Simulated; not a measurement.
# Simulated STM of Ni(110)-(3x1)-Te, hollow site

What would an STM show on Ni(110)-(3x1)-Te, hollow site at several biases?

Method: plane-wave DFT, PBE, built-in PAW, in the first sound run; inputs show where later runs differ.

## 1. The starting structure

The cell holds 16 atoms: 15 Ni and 1 Te. Cell: a = 3.520 Å, b = 7.467 Å, c = 23.557 Å, α = 90.0°, β = 90.0°, γ = 90.0°. Vacuum lies along c.

## 2. Relaxation

The structure is relaxed first, because levels and dipoles at a surface follow the positions of the outer atoms.

Input file input.yaml:

```yaml
crystal:
  lattice:
    - [3.52, 0.0, 0.0]
    - [0.0, 7.4670476093, 0.0]
    - [0.0, 0.0, 23.5568211492]
  atoms:
    - { symbol: Ni, position: [0.0, 0.0, 0.3608296699], spin: 0.7 }
    - { symbol: Ni, position: [0.0, 0.33333333, 0.3608296699], spin: 0.7 }
    - { symbol: Ni, position: [0.0, 0.66666667, 0.3608296699], spin: 0.7 }
    - { symbol: Ni, position: [0.5, 0.16666667, 0.4136597155], spin: 0.7 }
    - { symbol: Ni, position: [0.5, 0.5, 0.4136597155], spin: 0.7 }
    - { symbol: Ni, position: [0.5, 0.83333333, 0.4136597155], spin: 0.7 }
    - { symbol: Ni, position: [0.0, 0.0, 0.4664897611], spin: 0.7 }
    - { symbol: Ni, position: [0.0, 0.33333333, 0.4664897611], spin: 0.7 }
    - { symbol: Ni, position: [0.0, 0.66666667, 0.4664897611], spin: 0.7 }
    - { symbol: Ni, position: [0.5, 0.16666667, 0.5193198067], spin: 0.7 }
    - { symbol: Ni, position: [0.5, 0.5, 0.5193198067], spin: 0.7 }
    - { symbol: Ni, position: [0.5, 0.83333333, 0.5193198067], spin: 0.7 }
    - { symbol: Ni, position: [0.0, 0.0, 0.5721498522], spin: 0.7 }
    - { symbol: Ni, position: [0.0, 0.33333333, 0.5721498522], spin: 0.7 }
    - { symbol: Ni, position: [0.0, 0.66666667, 0.5721498522], spin: 0.7 }
    - { symbol: Te, position: [0.5, 0.1666666667, 0.6391703301] }
magnetization:
  spin_polarized: true
kpoints:
  mp_grid: { grid: [8, 4, 1] }
hamiltonian:
  xc: pbe
scf:
  occupations: { method: fermi_dirac, width: 0.1 }
  convergence: { dr2_threshold: 1.0e-08 }
efield:
  axis: 3
  dipole_correction: true
  ramp_position: 0.97
  ramp_width: 0.06
relax:
  f_tol: 0.015
  max_steps: 90
  constraints: [{ sites: [0, 1, 2, 3, 4, 5] }]
output:
  write_potential: true
  write_density: true
  volumetric_format: npy
```

The run is started by

```console
$ dft run input.yaml --threads 8 --pin off --max-ram 12288MiB --backend cpu --events-out ev --progress --plain --runs-dir out
```

Numbers of over 12 decimals in the logs are rounded to 6 here.

The log of the run:

```text
Engine: dft, aarch64-unknown-linux-gnu
Pseudopotentials: kind: paw
Pseudopotential: Ni, paw, valence charge 18, recommended cutoff 420 eV (normal), Ni.paw
Pseudopotential: Te, paw, valence charge 16, recommended cutoff 420 eV (normal), Te.paw
Functional definition: PBE
  parameter kappa = 0.804
  parameter beta = 0.066725
  exchange = pbe_x(kappa = kappa, mu = beta*pi^2/3)
  correlation = pbe_c(beta = beta)
Crystal: 16 atoms, lattice volume = 619.168 Å³
Basis set: ecut = 420 eV, 12065 PW (Γ), exchange–correlation on 48×100×320 points (8 copies of the dense FFT grid, shifted against one another)
Bands: 178, of which v1, the nominal top of the filled ones, is band 143 counted from 1 (142 counted from 0)
Symmetry: 4 space group operations
k-points: 15 of 32
Non-local potential: Ni, projectors of the file, l = 0: 3, l = 1: 2, l = 2: 3, l = 3: 1
Non-local potential: Te, projectors of the file, l = 0: 2, l = 1: 2, l = 2: 2, l = 3: 2
PAW form: soft (Blöchl's): semilocal exchange-correlation on the pseudo side does not see the compensation charge
PAW one-centre angular grid: Ni, 590 points (default); XC on 64 Gauss nodes
PAW one-centre angular grid: Te, 590 points (default); XC on 64 Gauss nodes
Initial density: superposition of atomic densities (neutral atoms: chi_scale 0, normalization atom)
Starting moments: Σ|m| = 10.5 μB on 15 of 16 sites
Initial wavefunctions: pseudopotential atomic-orbital guess
Functional: x = pbe(κ = 0.804, μ = 0.219515), c = pbe(β = 0.066725)
SCF iter   1: F=—  HF=-94555.262122 eV  |F-HF|=—  |Δ(HF+E_count)|=         —  Δρ=1.85e-2 (↑1.60e-2 ↓1.85e-2)  dr2=3.01e1  dr2_m=6.95e-1  M=10.714 μB ∫|m|=11.264 μB  β_m=1.00  ethr=3.10e-3  p=0.000 e·Å  D=1.30e-6 V/Å  ΔV_dip=-0.00 eV  dr2_dipole=2.20e0  V_vac-E_F(+/−)=6.91/6.91 eV  ⟨swp⟩=9.9  Hψ=27422  notcnv=0  defer=302
Mixer restart at iter 1: flushing history
efield: sawtooth ramp at fractional position 0.9700 (set: `efield.ramp_position`, or a place that a band, a saddle search or an elastic batch's reference lends), width 0.0600; the density the first Hamiltonian is built on has a dipole p = 0.000 e·Å; the dipole correction subtracts the counter field D = 1.30e-6 V/Å, which shifts the + side's vacuum level by -0.00 eV against the − side's; the planar-averaged density in the ramp window peaks in size at 7.5e-6 e/Å³
preconditioner: auto → LDOS  [metal: Δε(μ)=0.001 eV  Ē_g=6.903 eV  σ=0.100 eV  W_gap=0.00  n_scr=146 (ndim 8)  ℏωp=18.6 eV  f_vac=0.624  D(μ)=31.38/eV (n_scr^D=286)]
spin=Collinear: LDOS preconditioning applied to the charge; magnetization (m = ρ↑ − ρ↓) channel mixes plain (no charge-response kernel on spin).
SCF iter   2: F=—  HF=-94557.450484 eV  |F-HF|=—  |Δ(HF+E_count)|=    2.19e0  Δρ=1.61e-2 (↑1.61e-2 ↓1.33e-2)  dr2=8.43e0  dr2_m=2.88e-2  M=10.551 μB ∫|m|=11.572 μB  β_m=0.34  ethr=3.10e-3  p=0.013 e·Å  D=3.93e-3 V/Å  ΔV_dip=-0.09 eV  dr2_dipole=5.97e-1  V_vac-E_F(+/−)=5.80/5.89 eV  ⟨swp⟩=2.5  Hψ=8845  notcnv=0  defer=488
density mixer auto → msr1: a metal under ldos (density of states about μ 3.46 of a free-electron gas's, 146 screened modes)
SCF iter   3: F=—  HF=-94564.506099 eV  |F-HF|=—  |Δ(HF+E_count)|=    7.06e0  Δρ=4.84e-3 (↑3.82e-3 ↓4.84e-3)  dr2=1.06e0  dr2_m=1.54e-2  M=10.611 μB ∫|m|=11.744 μB  β_m=0.39  ethr=2.95e-3  p=0.025 e·Å  D=7.44e-3 V/Å  ΔV_dip=-0.18 eV  dr2_dipole=1.11e-1  V_vac-E_F(+/−)=5.06/5.24 eV  ⟨swp⟩=2.6  Hψ=8538  notcnv=0  defer=501
SCF iter   4: F=—  HF=-94568.627033 eV  |F-HF|=—  |Δ(HF+E_count)|=    4.12e0  Δρ=5.55e-3 (↑3.24e-3 ↓5.55e-3)  dr2=2.87e-1  dr2_m=2.45e-2  M=10.506 μB ∫|m|=11.823 μB  β_m=0.69  ethr=3.70e-4  p=0.040 e·Å  D=1.17e-2 V/Å  ΔV_dip=-0.28 eV  dr2_dipole=1.58e-4  V_vac-E_F(+/−)=4.55/4.82 eV  ⟨swp⟩=2.7  Hψ=7922  notcnv=0  defer=496
SCF iter   5: F=—  HF=-94570.572411 eV  |F-HF|=—  |Δ(HF+E_count)|=         —  Δρ=6.49e-3 (↑4.41e-3 ↓6.49e-3)  dr2=2.13e-1  dr2_m=1.01e-1  M=9.872 μB ∫|m|=11.220 μB  β_m=0.69  ethr=1.00e-4  p=0.027 e·Å  D=7.83e-3 V/Å  ΔV_dip=-0.18 eV  dr2_dipole=5.50e-3  V_vac-E_F(+/−)=4.45/4.63 eV  ⟨swp⟩=2.7  Hψ=10750  notcnv=0  defer=490
SCF iter   6: F=—  HF=-94570.566261 eV  |F-HF|=—  |Δ(HF+E_count)|=   6.15e-3  Δρ=4.67e-3 (↑1.41e-3 ↓4.67e-3)  dr2=9.72e-2  dr2_m=3.16e-2  M=9.657 μB ∫|m|=10.970 μB  β_m=0.72  ethr=7.46e-5  p=0.023 e·Å  D=6.84e-3 V/Å  ΔV_dip=-0.16 eV  dr2_dipole=3.82e-4  V_vac-E_F(+/−)=4.45/4.61 eV  ⟨swp⟩=2.0  Hψ=8940  notcnv=0  defer=494
SCF iter   7: F=—  HF=-94570.556313 eV  |F-HF|=—  |Δ(HF+E_count)|=   9.95e-3  Δρ=2.40e-3 (↑2.00e-3 ↓2.40e-3)  dr2=6.28e-2  dr2_m=3.52e-3  M=9.716 μB ∫|m|=11.019 μB  β_m=0.63  ethr=3.40e-5  p=0.016 e·Å  D=4.53e-3 V/Å  ΔV_dip=-0.11 eV  dr2_dipole=7.52e-5  V_vac-E_F(+/−)=4.43/4.54 eV  ⟨swp⟩=2.1  Hψ=9990  notcnv=0  defer=493
SCF iter   8: F=—  HF=-94570.539130 eV  |F-HF|=—  |Δ(HF+E_count)|=   1.72e-2  Δρ=5.25e-4 (↑5.25e-4 ↓4.62e-4)  dr2=2.73e-3  dr2_m=4.26e-4  M=9.666 μB ∫|m|=10.957 μB  β_m=0.60  ethr=2.20e-5  p=0.016 e·Å  D=4.61e-3 V/Å  ΔV_dip=-0.11 eV  dr2_dipole=4.23e-5  V_vac-E_F(+/−)=4.42/4.53 eV  ⟨swp⟩=2.0  Hψ=8080  notcnv=0  defer=494
SCF iter   9: F=—  HF=-94570.538734 eV  |F-HF|=—  |Δ(HF+E_count)|=   3.96e-4  Δρ=3.86e-4 (↑1.66e-4 ↓3.86e-4)  dr2=8.96e-4  dr2_m=1.66e-4  M=9.661 μB ∫|m|=10.951 μB  β_m=0.55  ethr=9.56e-7  p=0.015 e·Å  D=4.49e-3 V/Å  ΔV_dip=-0.11 eV  dr2_dipole=2.97e-7  V_vac-E_F(+/−)=4.42/4.53 eV  ⟨swp⟩=3.0  Hψ=11242  notcnv=0  defer=494
SCF iter  10: F=—  HF=-94570.538582 eV  |F-HF|=—  |Δ(HF+E_count)|=   1.52e-4  Δρ=1.25e-4 (↑7.76e-5 ↓1.25e-4)  dr2=8.03e-5  dr2_m=3.41e-5  M=9.662 μB ∫|m|=10.952 μB  β_m=0.71  ethr=3.13e-7  p=0.015 e·Å  D=4.34e-3 V/Å  ΔV_dip=-0.10 eV  dr2_dipole=5.30e-7  V_vac-E_F(+/−)=4.42/4.52 eV  ⟨swp⟩=2.1  Hψ=7635  notcnv=0  defer=494
SCF iter  11: F=—  HF=-94570.538595 eV  |F-HF|=—  |Δ(HF+E_count)|=   1.27e-5  Δρ=5.81e-5 (↑2.92e-5 ↓5.81e-5)  dr2=1.95e-5  dr2_m=5.13e-6  M=9.662 μB ∫|m|=10.953 μB  β_m=0.65  ethr=2.81e-8  p=0.015 e·Å  D=4.25e-3 V/Å  ΔV_dip=-0.10 eV  dr2_dipole=2.47e-7  V_vac-E_F(+/−)=4.42/4.52 eV  ⟨swp⟩=2.0  Hψ=9391  notcnv=0  defer=494
SCF iter  12: F=—  HF=-94570.538594 eV  |F-HF|=—  |Δ(HF+E_count)|=   6.49e-7  Δρ=1.38e-5 (↑1.38e-5 ↓1.20e-5)  dr2=2.20e-6  dr2_m=3.23e-7  M=9.662 μB ∫|m|=10.952 μB  β_m=0.61  ethr=6.80e-9  p=0.014 e·Å  D=4.23e-3 V/Å  ΔV_dip=-0.10 eV  dr2_dipole=1.83e-7  V_vac-E_F(+/−)=4.42/4.52 eV  ⟨swp⟩=2.0  Hψ=9449  notcnv=0  defer=494
[...]
SCF iter   4: F=—  HF=-94570.744043 eV  |F-HF|=—  |Δ(HF+E_count)|=   2.65e-6  Δρ=1.60e-5 (↑1.60e-5 ↓1.34e-5)  dr2=1.74e-6  dr2_m=2.01e-7  M=9.336 μB ∫|m|=10.554 μB  β_m=0.58  ethr=1.45e-9  p=0.012 e·Å  D=3.53e-3 V/Å  ΔV_dip=-0.08 eV  dr2_dipole=1.20e-7  V_vac-E_F(+/−)=4.41/4.49 eV  ⟨swp⟩=2.3  Hψ=8794  notcnv=0  defer=509
SCF iter   5: F=—  HF=-94570.744045 eV  |F-HF|=—  |Δ(HF+E_count)|=   1.66e-6  Δρ=8.90e-6 (↑8.90e-6 ↓6.97e-6)  dr2=7.55e-7  dr2_m=1.09e-7  M=9.336 μB ∫|m|=10.554 μB  β_m=0.56  ethr=6.09e-10  p=0.012 e·Å  D=3.51e-3 V/Å  ΔV_dip=-0.08 eV  dr2_dipole=2.99e-8  V_vac-E_F(+/−)=4.41/4.49 eV  ⟨swp⟩=2.0  Hψ=8843  notcnv=0  defer=509
SCF iter   6: F=—  HF=-94570.744045 eV  |F-HF|=—  |Δ(HF+E_count)|=   3.85e-7  Δρ=5.88e-6 (↑5.88e-6 ↓3.88e-6)  dr2=1.93e-7  dr2_m=7.98e-8  M=9.335 μB ∫|m|=10.553 μB  β_m=0.61  ethr=2.64e-10  p=0.012 e·Å  D=3.51e-3 V/Å  ΔV_dip=-0.08 eV  dr2_dipole=2.97e-9  V_vac-E_F(+/−)=4.41/4.49 eV  ⟨swp⟩=2.3  Hψ=9453  notcnv=0  defer=509
SCF iter   7: F=—  HF=-94570.744045 eV  |F-HF|=—  |Δ(HF+E_count)|=   2.83e-7  Δρ=2.91e-6 (↑2.29e-6 ↓2.91e-6)  dr2=7.06e-8  dr2_m=1.39e-8  M=9.335 μB ∫|m|=10.553 μB  β_m=0.56  ethr=6.75e-11  p=0.012 e·Å  D=3.51e-3 V/Å  ΔV_dip=-0.08 eV  dr2_dipole=2.85e-9  V_vac-E_F(+/−)=4.41/4.49 eV  ⟨swp⟩=2.7  Hψ=10165  notcnv=0  defer=509
SCF iter   8: F=—  HF=-94570.744045 eV  |F-HF|=—  |Δ(HF+E_count)|=   9.08e-9  Δρ=1.36e-6 (↑7.98e-7 ↓1.36e-6)  dr2=9.47e-9  dr2_m=3.56e-9  M=9.335 μB ∫|m|=10.553 μB  β_m=0.60  ethr=2.47e-11  p=0.012 e·Å  D=3.51e-3 V/Å  ΔV_dip=-0.08 eV  dr2_dipole=2.05e-10  V_vac-E_F(+/−)=4.41/4.49 eV  ⟨swp⟩=2.6  Hψ=9789  notcnv=0  defer=509
SCF iter   9: F=-94570.744045 eV  HF=-94570.744045 eV  |F-HF|=5.66e-9  |Δ(HF+E_count)|=   1.31e-8  Δρ=1.04e-6 (↑3.23e-7 ↓1.04e-6)  dr2=8.44e-9  dr2_m=1.16e-9  M=9.335 μB ∫|m|=10.553 μB  ethr=3.31e-12  p=0.012 e·Å  D=3.51e-3 V/Å  ΔV_dip=-0.08 eV  dr2_dipole=4.79e-10  V_vac-E_F(+/−)=4.41/4.49 eV  ⟨swp⟩=6.5  Hψ=34026  notcnv=0
SCF 5 converged in 9 iterations: F = -94570.744045 eV  dr2 = 8.44e-9
  greatest PAW one-centre occupation: 1.001 electrons in one spin orbital (limit 2), on the Ni atom at site 2 (counted from 0), in its partial waves of l = 1
relax step   5: F+E_penalty+E_count = -94570.74404524 eV  Δ(F+E_penalty+E_count) = -7.133e-5 eV  max|allowed force component| = 5.010e-3 eV/Å  Δτ_max = 0.0023 Å  (9 SCF iters, accepted)
NSCF: frozen V_eff on 15 k-points
the band table was solved once a step of the walk had ended and its energy, with any forces and stress, was formed, with the checks that follow a solve (26377 applications of the Hamiltonian). They found nothing against the state; the energy, forces and stress were not computed again (output.eigenvalues in the input reference)
WARN: The output density's exchange-correlation potential varies sharply where the density is thin. Do not read a vacuum level from v_tot or v_xc, or from such a field of the output density. On a cell that repeats whose density bears no net charge and no dipole along the vacuum's axis use v_es (v_loc + v_h of the components); under efield.dipole_correction with no amplitude use v_es + v_field, which holds any externa [...]
SCF converged after 9 iterations
Magnetization: 9.3350 μB (147.6675 up, 138.3325 down)
Absolute magnetization: 10.5631 μB (∫|ρ↑−ρ↓|, with the PAW one-centre terms)
Spin contamination: 0.1444 ħ² per cell (⟨S²⟩ above its minimum at these occupations)
Per-site moments (μB) at R_I (Å): [(0.821620, 1.015180), (0.821620, 1.015180), (0.778614, 1.012661), (0.664084, 1.008962), (0.704827, 1.019550), (0.704827, 1.019550), (0.694471, 1.015180), (0.694471, 1.015180), (0.708985, 0.994752), (0.578532, 1.008962), (0.582216, 0.995856), (0.582216, 0.995856), (0.328055, 1.009200), (0.328055, 1.009200), (0.781859, 0.994752), (0.00480242, 1.061074)]
Free energy (F): -94570.744045 eV
Harris-Foulkes:  -94570.744045 eV  (|F-HF|=5.66e-9)
Internal energy: -94569.832257 eV  (E = F + TS)
E sigma→0 (E₀):  -94570.288151 eV
Entropy (-TS):   -0.911789 eV (-56.987 meV/atom)
Fermi energy:    2.255812 eV
Dipole field:    D = 0.003525 V/Å  (p = 0.012060 e·Å, saw-weighted, corrected)
Work function:   Φ+ = 4.4111 eV   Φ− = 4.4941 eV
Levels:          The Fermi level and band energies are counted from a zero that moves with the ramp; work functions are not
--- Per-component energies (eV) ---
  E_band       = -8882.634513
  E_kinetic    = 4407.309377
  E_local      = -622469.087818  (includes V_loc(G=0)·N_el)
  E_nonlocal   = 9256.403316
  E_hartree    = 304978.389620
  E_xc         = -1383.467028
  E_vxc        = -1726.697906  (∫ρ·V_xc dr)
  E_paw        = -29135.380748  (= ΣΔE_a)
  E_vpaw       = -8307.934652  (= ΣTr[D̂ρ^β])
  E_aug_tail   = 0.007647  (compensation charges beyond the density's cutoff)
  E_efield     = 0.000021  (sawtooth field / dipole correction)
  E_vefield    = 0.592683  (∫n·V_field dr)
  E_ewald      = 239775.993355
  E_smearing   = -0.911789  (= −TS)
  E_closure    = 0.000000  (closes the sum)
  Σ components = -94570.744045   (vs F -94570.744045, Δ=0.00e0)
--- Forces (eV/Å), atoms counted from 1 ---
  atom   1  Ni     0.00000000    -0.00158014     0.55622799
  atom   2  Ni     0.00000000     0.00158014     0.55622799
  atom   3  Ni     0.00000000     0.00000000     0.57252247
  atom   4  Ni     0.00000000     0.00000000    -0.64532281
  atom   5  Ni     0.00000000    -0.03319053    -0.51738646
  atom   6  Ni     0.00000000     0.03319053    -0.51738646
  atom   7  Ni     0.00000000     0.00169495    -0.00144407
  atom   8  Ni     0.00000000    -0.00169495    -0.00144407
  atom   9  Ni     0.00000000     0.00000000    -0.00500955
  atom  10  Ni     0.00000000     0.00000000    -0.00036366
  atom  11  Ni     0.00000000     0.00111016     0.00048296
  atom  12  Ni     0.00000000    -0.00111016     0.00048296
  atom  13  Ni     0.00000000    -0.00212351    -0.00081419
  atom  14  Ni     0.00000000     0.00212351    -0.00081419
  atom  15  Ni     0.00000000     0.00000000     0.00340706
  atom  16  Te     0.00000000     0.00000000     0.00060142
  max |Σ_I F_I| component: 3.26e-5 eV/Å
--- Band table (eV; the first three rows and the last of 30) ---
  k-point 0 ↑: bands = [... 139 lower, 1.5773, 1.5940, 1.6305, 1.6718, 1.6966, 1.7182, 1.7297, 1.7345, ... 31 higher]
  k-point 1 ↑: bands = [... 139 lower, 1.5874, 1.6362, 1.6551, 1.6597, 1.6994, 1.7579, 1.7868, 1.8470, ... 31 higher]
  k-point 2 ↑: bands = [... 139 lower, 1.5579, 1.6141, 1.6558, 1.7506, 1.7614, 1.7667, 1.7875, 1.9042, ... 31 higher]
  k-point 14 ↓: bands = [... 139 lower, 2.3250, 2.4053, 2.4147, 2.4709, 2.5014, 2.6105, 2.6203, 2.7385, ... 31 higher]
--- Relaxed structure (5 steps of the walk, 5 accepted, 0 SCFs on fresh bases) ---
  F+E_penalty+E_count = -94570.74404524 eV   max|allowed force component| = 5.010e-3 eV/Å
  atoms:
    - { symbol: Ni, position: [0.0, 1.6666666657894071e-9, 0.3608296699] }
    - { symbol: Ni, position: [0.0, 0.333333, 0.3608296699] }
    - { symbol: Ni, position: [0.0, 0.666667, 0.3608296699] }
    - { symbol: Ni, position: [0.5, 0.166667, 0.4136597155] }
    - { symbol: Ni, position: [0.5, 0.500000, 0.4136597155] }
    - { symbol: Ni, position: [0.5, 0.833333, 0.4136597155] }
    - { symbol: Ni, position: [0, -0.000935559, 0.465302] }
    - { symbol: Ni, position: [0, 0.334269, 0.465302] }
    - { symbol: Ni, position: [0.0, 0.666667, 0.465043] }
    - { symbol: Ni, position: [0.5, 0.166667, 0.517492] }
    - { symbol: Ni, position: [0.5, 0.501248, 0.520813] }
    - { symbol: Ni, position: [0.5, 0.832085, 0.520813] }
    - { symbol: Ni, position: [0, -0.00569335, 0.571411] }
    - { symbol: Ni, position: [0, 0.339027, 0.571411] }
    - { symbol: Ni, position: [0.0, 0.666667, 0.567413] }
    - { symbol: Te, position: [0.5, 0.166667, 0.629348] }
```

Run time: 6.2 min. Hardware: 8 threads of Arm Neoverse V2, shared host; peak memory 5 GiB; 49 min of CPU time.

The steps of the relaxation:

| step | energy less that of the first step (eV) | largest force component (eV/Å) |
| --- | --- | --- |
| 1 | 0.0000 | 1.1248 |
| 2 | -0.1613 | 0.4550 |
| 3 | -0.2013 | 0.1327 |
| 4 | -0.2054 | 0.0173 |
| 5 | -0.2054 | 0.0050 |

The run keeps the 4 symmetry operations that it works with, so distortions that break them were not tested.

The atoms that moved most (Å):

| atom | dx | dy | dz | length |
| --- | --- | --- | --- | --- |
| Te16 | 0.000 | 0.000 | -0.231 | 0.231 |
| Ni15 | 0.000 | 0.000 | -0.112 | 0.112 |
| Ni14 | 0.000 | 0.043 | -0.017 | 0.046 |
| Ni13 | 0.000 | -0.043 | -0.017 | 0.046 |
| Ni10 | 0.000 | 0.000 | -0.043 | 0.043 |
| Ni11 | 0.000 | 0.009 | 0.035 | 0.036 |
| Ni12 | 0.000 | -0.009 | 0.035 | 0.036 |
| Ni9 | 0.000 | 0.000 | -0.034 | 0.034 |

This step gave:

```
energy at zero smearing        : -94570.2882 eV
total moment                   : 9.335 μB
work function, upper face      : 4.411 eV
work function, lower face      : 4.494 eV
dipole along the normal        : 0.01206 e·Å
step between the vacuum levels : -0.08302 eV
```

Site moment by atom:

| atom | site moment (μB) |
| --- | --- |
| Ni1 | 0.822 |
| Ni2 | 0.822 |
| Ni3 | 0.779 |
| Ni4 | 0.664 |
| Ni5 | 0.705 |
| Ni6 | 0.705 |
| Ni7 | 0.694 |
| Ni8 | 0.694 |
| Ni9 | 0.709 |
| Ni10 | 0.579 |
| Ni11 | 0.582 |
| Ni12 | 0.582 |
| Ni13 | 0.328 |
| Ni14 | 0.328 |
| Ni15 | 0.782 |
| Te16 | 0.005 |

The relaxation took 5 steps and lowered the energy by 0.21 eV; the largest force on the free atoms ends at 0.0050 eV/Å.

The work function of the upper face is 4.41 eV.

(Continued in part 2 of 4.)

[Logs are printed without paths, hosts, clocks, repeated set-up lines and the standing remarks that a program may print on its own settings, such as how far it seeks lower states.]

[Hosts, paths, dates, database ids (printed as entryN), source tags and the programs' standing remarks are cut or masked in the printed files.]
